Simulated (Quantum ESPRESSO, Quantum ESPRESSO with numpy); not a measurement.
Entries from a set of simulations; values are calculated unless marked as measured.

```cif
data_ba2seo
_symmetry_space_group_name_H-M 'P-4m2'
_symmetry_Int_Tables_number 115
_cell_length_a 4.6854
_cell_length_b 4.6854
_cell_length_c 6.5423
_cell_angle_alpha 90.000
_cell_angle_beta 90.000
_cell_angle_gamma 90.000
_cell_volume 143.62
loop_
_atom_site_label
_atom_site_type_symbol
_atom_site_symmetry_multiplicity
_atom_site_Wyckoff_symbol
_atom_site_fract_x
_atom_site_fract_y
_atom_site_fract_z
_atom_site_occupancy
O1 O 1 a 0.00000 0.00000 0.00000 1
Se1 Se 1 c 0.50000 0.50000 0.50000 1
Ba1 Ba 2 g 0.00000 0.50000 0.18843 1
_calc_subject 'Carriers in Ba2SeO (invented, CuAu-ordered zincblende type)'
_calc_method 'DFT PBE, scalar-relativistic, plane waves, GBRV ultrasoft pseudopotentials'
_calc_program 'Quantum ESPRESSO 7.5 and Quantum ESPRESSO with numpy post-processing'
_calc_settings_of_one_run 'cutoff 45 Ry, 6×6×4 k-mesh, fixed occupations, SCF threshold 1.00e-11 Ry'
_calc_cost '8 runs, 16 min in all on 4 MPI ranks of Arm Neoverse V1, shared host (the runs of this entry)'
_calc_notes 'The structure was built from a prototype and need not be the compound’s stable phase. Semilocal functionals usually give gaps that are too small, and light masses that are too light along with them. Spin–orbit coupling is left out, which can shift and split bands of the heavier elements. The structure was built on a prototype and is not known to exist; its stability against other structures was not tested.'
_calc_gap '1.832 eV, direct'
_calc_valence_band_maximum 'Γ'
_calc_conduction_band_minimum 'Γ'
_calc_electron_masses_m '0.319, 0.476, 0.476'
_calc_hole_masses_along_100_from_the_top_branch_down_m '3.35, 0.916'
_calc_hole_masses_along_001_from_the_top_branch_down_m '1.63, 1.63'
_calc_seebeck_coefficient_at_300_k_n_type_1e19_cm_minus3_x_y_z '-194, -194, -198 µV/K'
_calc_seebeck_coefficient_at_300_k_p_type_1e19_cm_minus3_x_y_z '488, 488, 474 µV/K'
```

[Launcher and loader lines and one remark on files are left out of these logs.]

[Logs are printed without paths, hosts, clocks, repeated set-up lines and the standing remarks that a program may print on its own settings, such as how far it seeks lower states.]

[Hosts, paths, dates, database ids (printed as entryN), source tags and the programs' standing remarks are cut or masked in the printed files.]
